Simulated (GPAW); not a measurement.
## 1T-CrTe2 monolayer: dipole along the normal against field, fitted and tested on a withheld row

System: 1T-CrTe2 monolayer, 2 Te and 1 Cr in the cell. Cell as run: a = 3.680, b = 3.680, c = 19.337 Å, angles 90.0, 90.0, 120.0°, 3 atoms. From the study “Screening of a field by 1T-CrTe2 monolayer”.

Method: GPAW, PAW setups; layer in a repeated cell with vacuum, relaxation of atoms and in-plane cell; induced dipole against applied field (GPAW 26.7.0). Settings shared by all rows: cutoff 400 eV. One magnetic start was tried; another order may lie lower. The layer's cell and atoms come from the relaxation; spin-orbit coupling and temperature are left out.

Results; the value marked ? is withheld:

| field (V/Å) | dipole along the normal (e·Å) |
| --- | --- |
| -0.2 | -0.0784 |
| -0.1 | -0.0392 |
| -0.05 | -0.0196 |
| 0 | -0.0007 |
| 0.05 | 0.0196 |
| 0.1 | 0.0392 |
| 0.2 | ? |
| 0.3 | 0.1176 |

**Question.** Fit the rows given and predict the dipole along the normal at field = 0.2 V/Å.

**Law.** In a weak field the induced dipole is proportional to the field, so the points should lie on a straight line whose intercept is the permanent dipole. In symbols, p = c0 + c1 F, with dipole along the normal in e·Å.

**Fit.** Least squares on 7 rows: the means are 0.0142857 for F and 0.0055 for the value; the sums about the means are Sxx = 0.153571 and Sxy = 0.06021. So c1 = Sxy/Sxx = 0.392065 and c0 = 0.0055 − c1 × 0.0142857 = -1.0093e-4.

| field (V/Å) | computed | fit | computed − fit |
| --- | --- | --- | --- |
| -0.2 | -0.0784 | -0.07851 | 0.00011 |
| -0.1 | -0.0392 | -0.03931 | 0.00011 |
| -0.05 | -0.0196 | -0.01970 | 0.00010 |
| 0 | -0.0007 | -0.00010 | -0.00060 |
| 0.05 | 0.0196 | 0.01950 | 0.00010 |
| 0.1 | 0.0392 | 0.03911 | 0.00009 |
| 0.3 | 0.1176 | 0.11752 | 0.00008 |

The slope, 0.392 e Å²/V, is the response of the cell; times 14.40 eV Å it is a polarisability volume α of 5.65 Å³. Over the cell's area of 11.73 Å², 4πα/A = 6.05 Å, which in a slab model is d (1 − 1/ε).

**Prediction.** At field = 0.2 V/Å the law predicts 0.07831 e·Å. The computed value is 0.0784 e·Å, 0.00009 above the prediction (0.1 % of it). The row lies between fitted rows, so this is an interpolation. The miss is smaller than the rms residual of the fit, 0.00024.

Measured cost of this study's runs, whether or not they are used above (GPAW, whole script, PBE, spin-polarised, CrTe2, 3 atoms, k-mesh 9×9, cutoff 400 eV): 8 runs, 56 s to 3 min each, on 1 thread of AMD EPYC 7R13 (Zen 3), shared host.

[Hosts, paths, dates, database ids (printed as entryN), source tags and the programs' standing remarks are cut or masked in the printed files.]
